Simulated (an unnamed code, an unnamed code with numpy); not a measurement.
Entries from a set of simulations; values are calculated unless marked as measured.

```
Band extrema and thermoelectric coefficients of ZnS (2H polytype, cell built by 
1.0
     3.80735    0.00000    0.00000
    -1.90367    3.29726    0.00000
     0.00000    0.00000    6.24609
Zn S
2 2
Direct
  0.33333 0.66667 0.00038
  0.66667 0.33333 0.50038
  0.33333 0.66667 0.37462
  0.66667 0.33333 0.87462
# method: DFT r2SCAN, scalar-relativistic, plane waves, PAW; PAW set soft_1
# program: the unnamed code and the unnamed code with numpy post-processing
# settings of one run: cutoff 500 eV, 6×6×4 k-mesh, fixed occupations, PAW set soft 1
# cost: 7 runs, 2.6 min in all on 4 threads of Intel Xeon at 2.50GHz (Skylake/Cascade Lake), shared host (the runs of this entry)
# notes: Semilocal functionals usually give gaps that are too small, and light masses that are too light along with them. The cell was built by hand with ideal stacking and relaxed free-standing, without a substrate.
# gap: 2.772 eV, direct
# valence-band maximum: Γ
# conduction-band minimum: Γ
# electron masses (mₑ): 0.178, 0.206, 0.206
# hole masses along [100], from the top branch down (mₑ): 1.56, 0.196, 1.38
# hole masses along [001], from the top branch down (mₑ): 1.55, 1.55, 0.162
# Seebeck coefficient at 300 K, p-type 1e19 cm⁻³ (x, y, z): 365, 365, 378 µV/K
```

[Launcher and loader lines and one remark on files are left out of these logs.]

[Logs are printed without paths, hosts, clocks, repeated set-up lines and the standing remarks that a program may print on its own settings, such as how far it seeks lower states.]

[Hosts, paths, dates, database ids (printed as entryN), source tags and the programs' standing remarks are cut or masked in the printed files.]
